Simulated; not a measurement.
## LiF (Fm-3m):H_F (0), local modes and isotope shifts

Aim: the vibrational modes that H_F brings to LiF (Fm-3m) at charge 0. Model: a cell of 250 host atoms with 1 F taken out and 1 H put in, relaxed beforehand.

Program: an electronic-structure code. Level of theory: plane-wave PAW DFT, LDA; finite-displacement force constants among the atoms nearest to a defect, the others at rest. Results are calculated unless marked as measured.

## Step 1: Starting point

The cell holds 250 atoms: 125 Li, 124 F and 1 H. Cell: a = 13.820 Å, b = 13.820 Å, c = 13.820 Å, α = 60.0°, β = 60.0°, γ = 60.0°. It derives from LiF (space group Fm-3m). Nearest the centre at fractional (0.500, 0.500, 0.500): H126 at 0.00 Å, Li135 at 1.96 Å, Li175 at 1.96 Å, Li127 at 1.96 Å, Li185 at 1.96 Å, Li137 at 1.97 Å, Li177 at 1.97 Å, F124 at 2.76 Å.

The cell's shortest repeat is 13.8 Å.

## Step 2: Vibrational modes, charge 0

Forces under small displacements give the force constants. A mode that lives on the defect needs only the atoms around it, at up to six displacements each.

The 7 atoms nearest to the defect's light atom are displaced in turn, the others stay at rest.

Input file phon.q0/input.yaml:

```yaml
crystal:
  lattice:
    - [0.0, 9.7722106, 9.7722106]
    - [9.7722106, 0.0, 9.7722106]
    - [9.7722106, 9.7722106, 0.0]
  atoms:
    - { symbol: Li, position: [7.414893e-05, 5.132254e-05, 0.00018275151] }
    - { symbol: F, position: [0.10007047547, 0.10003917376, 0.10018005961] }
[... 65 atom lines left out ...]
    - { symbol: F, position: [0.30000091485, 0.29996695773, 0.70023910181] }
[... 7 atom lines left out ...]
    - { symbol: F, position: [0.29996895949, 0.5000424728, 0.50015710821] }
[... 1 atom line left out ...]
    - { symbol: F, position: [0.29996689059, 0.50005191585, 0.70026734238] }
[... 5 atom lines left out ...]
    - { symbol: F, position: [0.30000261532, 0.70012428442, 0.30008646186] }
[... 1 atom line left out ...]
    - { symbol: F, position: [0.29997202031, 0.70016687925, 0.50015875296] }
    - { symbol: Li, position: [0.20031054208, 0.59996877038, 0.60009597096] }
    - { symbol: F, position: [0.30000913781, 0.70013479405, 0.70022879237] }
[... 27 atom lines left out ...]
    - { symbol: F, position: [0.50008281048, 0.29992291488, 0.50016444509] }
[... 1 atom line left out ...]
    - { symbol: F, position: [0.50008452487, 0.29992203654, 0.70027954153] }
[... 5 atom lines left out ...]
    - { symbol: F, position: [0.50009158677, 0.50003849425, 0.30004715491] }
    - { symbol: Li, position: [0.4001574908, 0.40011230266, 0.40023546668] }
    - { symbol: H, position: [0.50008552432, 0.50003916545, 0.50015051282] }
    - { symbol: Li, position: [0.3996244345, 0.39958686894, 0.60061272728] }
    - { symbol: F, position: [0.500084638, 0.50004910248, 0.70027950709] }
    - { symbol: Li, position: [0.40016497905, 0.40011436253, 0.79993401366] }
[... 3 atom lines left out ...]
    - { symbol: Li, position: [0.40007481861, 0.60004978533, 0.20007678158] }
    - { symbol: F, position: [0.50009199049, 0.70015686063, 0.30004349327] }
    - { symbol: Li, position: [0.39963203085, 0.60050632622, 0.39970252768] }
    - { symbol: F, position: [0.50008761682, 0.70016816611, 0.50015925031] }
    - { symbol: Li, position: [0.39963021298, 0.60051227461, 0.60061429324] }
[... 7 atom lines left out ...]
    - { symbol: Li, position: [0.40016848179, 0.79983045798, 0.40022864742] }
[... 18 atom lines left out ...]
    - { symbol: F, position: [0.70015220893, 0.29995869965, 0.30010347347] }
[... 1 atom line left out ...]
    - { symbol: F, position: [0.70019650069, 0.29992180958, 0.50017580912] }
    - { symbol: Li, position: [0.60000147744, 0.20026285136, 0.600114913] }
    - { symbol: F, position: [0.70015056441, 0.29996968908, 0.70025048305] }
[... 4 atom lines left out ...]
    - { symbol: Li, position: [0.60010278695, 0.40001499844, 0.20008291174] }
    - { symbol: F, position: [0.70021072526, 0.5000417228, 0.30004975673] }
    - { symbol: Li, position: [0.60053199887, 0.39957334796, 0.39971952985] }
    - { symbol: F, position: [0.70019892509, 0.50004314964, 0.50016973158] }
    - { symbol: Li, position: [0.6005376046, 0.39959491127, 0.60062143487] }
[... 5 atom lines left out ...]
    - { symbol: Li, position: [0.6000253136, 0.59996191437, 0.20039553262] }
    - { symbol: F, position: [0.70016006372, 0.70011592983, 0.30009734258] }
    - { symbol: Li, position: [0.60054712554, 0.60049793226, 0.39971257533] }
[... 1 atom line left out ...]
    - { symbol: Li, position: [0.60001526375, 0.59996760097, 0.60009580304] }
[... 37 atom lines left out ...]
    - { symbol: Li, position: [0.79985037054, 0.40011715041, 0.40026506428] }
[... 24 atom lines left out ...]
    - { symbol: F, position: [0.90008328452, 0.90005631519, 0.90016570648] }
  host:
    repeats: [5, 5, 5]
    atoms:
      - { symbol: Li, position: [0.0, 0.0, 0.0] }
      - { symbol: F, position: [0.5, 0.5, 0.5] }
basis:
  ecutwfc: 420
  xc_grid: 2
hamiltonian:
  xc: lda
kpoints:
  mp_grid: { grid: [1, 1, 1] }
scf:
  occupations: { method: fermi_dirac, width: 0.01 }
  max_iter: 100
output: {}
checkpoint:
  read: "../q0.relax_smeared.run"
  write: "../phon.q0.run"
  compress: false
  write_wavefunctions: false
  write_every: 100000
phonons:
  supercell: [1, 1, 1]
  displaced_sites: [125, 126, 134, 136, 174, 176, 184]
```

Run with:

```console
dft run input.yaml --threads 4 --pin off --max-ram 18841MiB --backend cpu --events-out ev --progress --plain --runs-dir out
```

Numbers of over 12 decimals in the logs are rounded to 6 here.

The program printed:

```text
[... repeated set-up lines and file paths are left out, and long positions are rounded to six places ...]
Engine: dft, aarch64-unknown-linux-gnu
Pseudopotentials: kind: paw
Pseudopotential: Li, paw, valence charge 3, recommended cutoff 420 eV (normal), Li.paw
Pseudopotential: F, paw, valence charge 7, recommended cutoff 420 eV (normal), F.paw
Pseudopotential: H, paw, valence charge 1, recommended cutoff 420 eV (normal), H.paw
Functional definition: SPW92
  exchange = slater_x
  correlation = pw_c
Crystal: 250 atoms, lattice volume = 1866.416 Å³
Basis set: ecut = 420 eV, 36325 PW (Γ), exchange–correlation on 192×192×192 points (8 copies of the dense FFT grid, shifted against one another)
Bands: 872, of which v1, the nominal top of the filled ones, is band 622 counted from 1 (621 counted from 0)
Symmetry: 1 space group operations
k-points: 1
Non-local potential: Li, projectors of the file, l = 0: 3, l = 1: 2, l = 2: 1
Non-local potential: F, projectors of the file, l = 0: 2, l = 1: 2, l = 2: 1
Non-local potential: H, projectors of the file, l = 0: 2, l = 1: 1
PAW form: soft (Blöchl's): semilocal exchange-correlation on the pseudo side does not see the compensation charge
PAW frozen core: F, regenerated for the run's functional, and the local potential with it (the file was generated under x = pbe(κ = 0.804, μ = 0.219515), c = pbe(β = 0.066725))
PAW one-centre angular grid: Li, 110 points (default); XC on 64 Gauss nodes
PAW one-centre angular grid: F, 110 points (default); XC on 64 Gauss nodes
PAW one-centre angular grid: H, 110 points (default); XC on 64 Gauss nodes
Initial density: read from a saved state, or passed on in memory by an earlier SCF of this step, an earlier step, the calling program or the single point that the run made first
Stability of the state it starts from, as read at its close in the unpolarized treatment: not read negative (Ritz values of 1 − χ₀K, real part plus size of imaginary part, from 1.1 to 1.2, by its mixing steps under no symmetry)
Initial wavefunctions: those read from a saved state, or passed on in memory by an earlier step or the calling program
Functional: x = slater, c = lda
iter 1 solved again at ethr=1.96e-12 eV; its pass at ethr=3.10e-3 eV (dr2=2.44e-8 eV) is discarded
SCF iter   1: F=—  HF=-124056.418321 eV  |F-HF|=—  |Δ(HF+E_count)|=         —  Δρ=9.22e-7  dr2=2.44e-8  ethr=1.96e-12  ⟨swp⟩=2.0  Hψ=3042  notcnv=0
preconditioner: auto → Resta (q_TF=auto, 2.550 Å⁻¹)  ε∞=2.7  [insulator: Δε(μ)=7.360 eV  Ē_g=20.506 eV  σ=0.010 eV  W_gap=1.00  n_scr=530 (ndim 8)  ℏωp=27.1 eV  f_vac=0.000  D(μ)=0.00/eV (n_scr^D=0)  ε∞_Penn≈2.7]
SCF iter   2: F=—  HF=-124056.418321 eV  |F-HF|=—  |Δ(HF+E_count)|=   4.89e-9  Δρ=3.98e-7  dr2=1.18e-8  ethr=1.96e-12  ⟨swp⟩=1.0  Hψ=872  notcnv=0
SCF iter   3: F=—  HF=-124056.418321 eV  |F-HF|=—  |Δ(HF+E_count)|=   3.97e-9  Δρ=1.56e-7  dr2=2.57e-9  ethr=1.00e-12  ⟨swp⟩=1.0  Hψ=872  notcnv=0
SCF iter   4: F=-124056.418321 eV  HF=-124056.418321 eV  |F-HF|=7.28e-11  |Δ(HF+E_count)|=   1.22e-9  Δρ=5.38e-8  dr2=4.63e-11  ethr=1.00e-12  ⟨swp⟩=3.0  Hψ=2376  notcnv=0
SCF 1 converged in 4 iterations: F = -124056.418321 eV  dr2 = 4.63e-11
[...]
SCF 2 converged in 7 iterations: F = -124056.418308 eV  dr2 = 6.03e-12
[...]
SCF 3 converged in 8 iterations: F = -124056.418307 eV  dr2 = 3.04e-16
[...]
SCF 4 converged in 7 iterations: F = -124056.418307 eV  dr2 = 5.98e-12
[...]
SCF 5 converged in 8 iterations: F = -124056.418308 eV  dr2 = 1.53e-16
[...]
SCF 6 converged in 8 iterations: F = -124056.418307 eV  dr2 = 7.91e-13
[...]
SCF 7 converged in 8 iterations: F = -124056.418310 eV  dr2 = 1.23e-16
[...]
SCF 8 converged in 7 iterations: F = -124056.418307 eV  dr2 = 6.04e-12
[...]
SCF 9 converged in 8 iterations: F = -124056.418308 eV  dr2 = 1.71e-16
[...]
SCF 10 converged in 8 iterations: F = -124056.418306 eV  dr2 = 7.89e-13
[...]
SCF 11 converged in 8 iterations: F = -124056.418310 eV  dr2 = 2.33e-16
[...]
SCF 12 converged in 7 iterations: F = -124056.418307 eV  dr2 = 6.05e-12
[...]
SCF 13 converged in 8 iterations: F = -124056.418308 eV  dr2 = 1.43e-16
[...]
SCF 14 converged in 8 iterations: F = -124056.418309 eV  dr2 = 7.83e-13
[...]
SCF 39 converged in 8 iterations: F = -124056.418308 eV  dr2 = 1.43e-16
[...]
SCF 40 converged in 7 iterations: F = -124056.418306 eV  dr2 = 6.00e-12
[...]
SCF 41 converged in 8 iterations: F = -124056.418309 eV  dr2 = 1.47e-16
[...]
SCF 42 converged in 8 iterations: F = -124056.418309 eV  dr2 = 7.63e-13
[...]
SCF 43 converged in 8 iterations: F = -124056.418307 eV  dr2 = 1.46e-16
SCF converged after 4 iterations
Free energy (F): -124056.418321 eV
Harris-Foulkes:  -124056.418321 eV  (|F-HF|=7.28e-11)
Internal energy: -124056.418321 eV  (E = F + TS)
E sigma→0 (E₀):  -124056.418321 eV
Fermi energy:    7.365127 eV
--- Per-component energies (eV) ---
  E_band       = -14012.276278
  E_kinetic    = 28535.514523
  E_local      = -76603.866168  (includes V_loc(G=0)·N_el)
  E_nonlocal   = 5308.254051
  E_hartree    = 26516.913060
  E_xc         = -11176.539106
  E_vxc        = -14484.157932  (∫ρ·V_xc dr)
  E_paw        = -25613.919676  (= ΣΔE_a)
  E_vpaw       = -9802.102722  (= ΣTr[D̂ρ^β])
  E_aug_tail   = 0.255835  (compensation charges beyond the density's cutoff)
  E_ewald      = -71037.074053
  E_core_change = 14.043213  (= ΣΔE_core)
  E_smearing   = -0.000000  (= −TS)
  E_closure    = -0.000000  (closes the sum)
  Σ components = -124056.418321   (vs F -124056.418321, Δ=0.00e0)
--- Forces (eV/Å), atoms counted from 1 ---
  atom   1  Li    -0.00006244    -0.00008338    -0.00004606
  atom   2  F     -0.00014070    -0.00005657     0.00038619
  [... 73 atoms left out ...]
  atom  76  F      0.00031932     0.00057118     0.00056823
  [... 39 atoms left out ...]
  atom 116  F      0.00092842     0.00018813     0.00020248
  [... 7 atoms left out ...]
  atom 124  F      0.00050994     0.00011802    -0.00001772
  [... 1 atom left out ...]
  atom 126  H      0.00062951     0.00054013     0.00020971
  atom 127  Li     0.00019408    -0.00003520    -0.00058765
  [... 7 atoms left out ...]
  atom 135  Li    -0.00002853    -0.00069939    -0.00034547
  [... 1 atom left out ...]
  atom 137  Li     0.00050791    -0.00020365    -0.00025142
  [... 37 atoms left out ...]
  atom 175  Li    -0.00058489    -0.00003128     0.00055530
  [... 1 atom left out ...]
  atom 177  Li    -0.00013266     0.00063321    -0.00037816
  [... 7 atoms left out ...]
  atom 185  Li    -0.00003472    -0.00045711     0.00055226
  [... 65 atoms left out ...]
  max |Σ_I F_I| component: 6.79e-6 eV/Å
--- Band table (eV) ---
  k-point 0: bands = ["-38.2250", "-38.1915", "-38.1914", "-38.1914", [... 864 left out ...] "20.0218", "20.0219", "20.0220", "20.0221"]
--- Phonons: 42 displaced members + reference (amplitude 0.0025 Å, Σ member SCF iterations 324) ---
  symmetry images taken by strict's conditions (phonons.symmetry_images: auto; settled by no image being taken that strict refuses)
  force constants formed among 7 of 250 sites (H 125, Li 126, Li 134, Li 136, Li 174, Li 176, Li 184); the other 243 at rest. The modes move the named sites alone.
  the frequencies, the zero-point energy and the sums are of the block with the acoustic sum rule laid on its rows. Row sums over every site: 6.4e-5 eV/Å² at the most
  transpose residual: 1.8e-5 eV/Å²
  largest component of a force at the reference: 7.0e-4 eV/Å on a named site, 9.7e-4 eV/Å on a site at rest
  frequencies among the named sites at Γ of the cell (cm⁻¹): 348.10 348.11 348.12 366.64 366.67 375.61 375.63 375.65 395.05 395.07 395.07 436.05 436.07 436.08 470.70 470.71 470.72 513.50 1015.00 1015.01 1015.06
  unstable modes among the named sites: 0
  frequencies as built, with no sum rule (cm⁻¹): 348.10 348.11 348.12 366.64 366.67 375.61 375.63 375.65 395.05 395.07 395.07 436.05 436.07 436.08 470.70 470.71 470.72 513.50 1015.01 1015.02 1015.07
  zero-point energy: 0.642772 eV/cell   skipped modes (ω ≤ 0): 0
  not written: the harmonic force-constant file, the file of eigenvectors (these modes' are written with the force constants), the density of states and the dispersion, which are of every site
```

Wall time 30 min (4 threads of Arm Neoverse V2, shared host); peak memory 4.1 GiB.

The column dr2 measures how far the density is from self-consistency, as an energy; F and HF (Harris–Foulkes) agree once it is small.

Frequencies (cm⁻¹): 348, 348, 348, 367, 367, 376, 376, 376, 395, 395, 395, 436, 436, 436, 471, 471, 471, 514, 1015, 1015, 1015.

The highest modes, neighbours within 0.3 cm⁻¹ together, with the atoms that hold the largest share of the mass-weighted motion:

```tsv
mode (cm⁻¹)	modes	mostly on	share
1015	3	H126	0.99
514	1	6 Li atoms	1.00
471	3	6 Li atoms	1.00
436	3	6 Li atoms	0.99
```

Displacements in the mode at 1015 cm⁻¹ (one member of the set), the longest set to 1:

```tsv
atom	x	y	z
H126	-0.03	1.00	0.07
Li137	0.00	-0.02	0.00
Li175	0.00	-0.02	0.00
Li127	0.00	-0.02	0.00
Li185	0.00	-0.02	0.00
```

The same force constants with one atom's mass changed (harmonic; one of equivalent atoms and modes; a selection: the three modes with most weight on each atom were tried, and rows pass where the shift fits the atom's share). 0.113 u is the muon, whose zero-point motion makes the harmonic value poor.

```tsv
atom	mass (u)	new mass (u)	mode (cm⁻¹)	with the new mass (cm⁻¹)	old over new
H126	1.008	0.113	1015	3010	0.337
H126	1.008	2.014	1015	724	1.401
H126	1.008	3.016	1015	600	1.693
Li175	6.940	6.015	348	353	0.987
```

## Step 3: Results

```json
{
 "atoms displaced": "7",
 "highest modes": "1015 (3 modes), 514, 471 (3 modes), 436 (3 modes) cm⁻¹",
 "highest mode lies on": "H126, share 0.99"
}
```

What this shows: The highest mode among the displaced atoms lies at 1015 cm⁻¹, with a share of 0.99 on H126. More than 3 % above the host's highest zone-centre mode (668 cm⁻¹, from a linear-response run of the host's unit cell, which may be at another functional or a lower cutoff, so it is good to some per cent) lie 1015 cm⁻¹ (3 modes, H126). A mode above the host's spectrum can't spread into the crystal, and holding atoms can only lower the highest mode, so that one is local unless the host has higher modes off the zone centre. In the relaxed cell the nearest neighbours of H126 are Li175 at 1.96 Å, Li135 at 1.96 Å and Li127 at 1.96 Å. Whether the electrons beyond those of H⁺ bind to the hydrogen or fill the cell's lowest conduction state wasn't tested here; in the second case these are the modes of H⁺ beside free electrons. Deuterium moves the 1015 cm⁻¹ mode to 724 cm⁻¹, a ratio of 1.401 against √2 = 1.414 for a hydrogen on a fixed wall. Limits: harmonic modes at zero temperature, the far atoms held, one cell of 250 atoms sampled at the zone centre, and LDA's own bond lengths, which move frequencies by a few per cent.

[Logs are printed without paths, hosts, clocks, repeated set-up lines and the standing remarks that a program may print on its own settings, such as how far it seeks lower states.]

[Hosts, paths, dates, database ids (printed as entryN), source tags and the programs' standing remarks are cut or masked in the printed files.]

[For some hosts the program warned that the k-mesh of the response run may be too coarse for force constants and the static dielectric constant; such warnings are not shown here.]
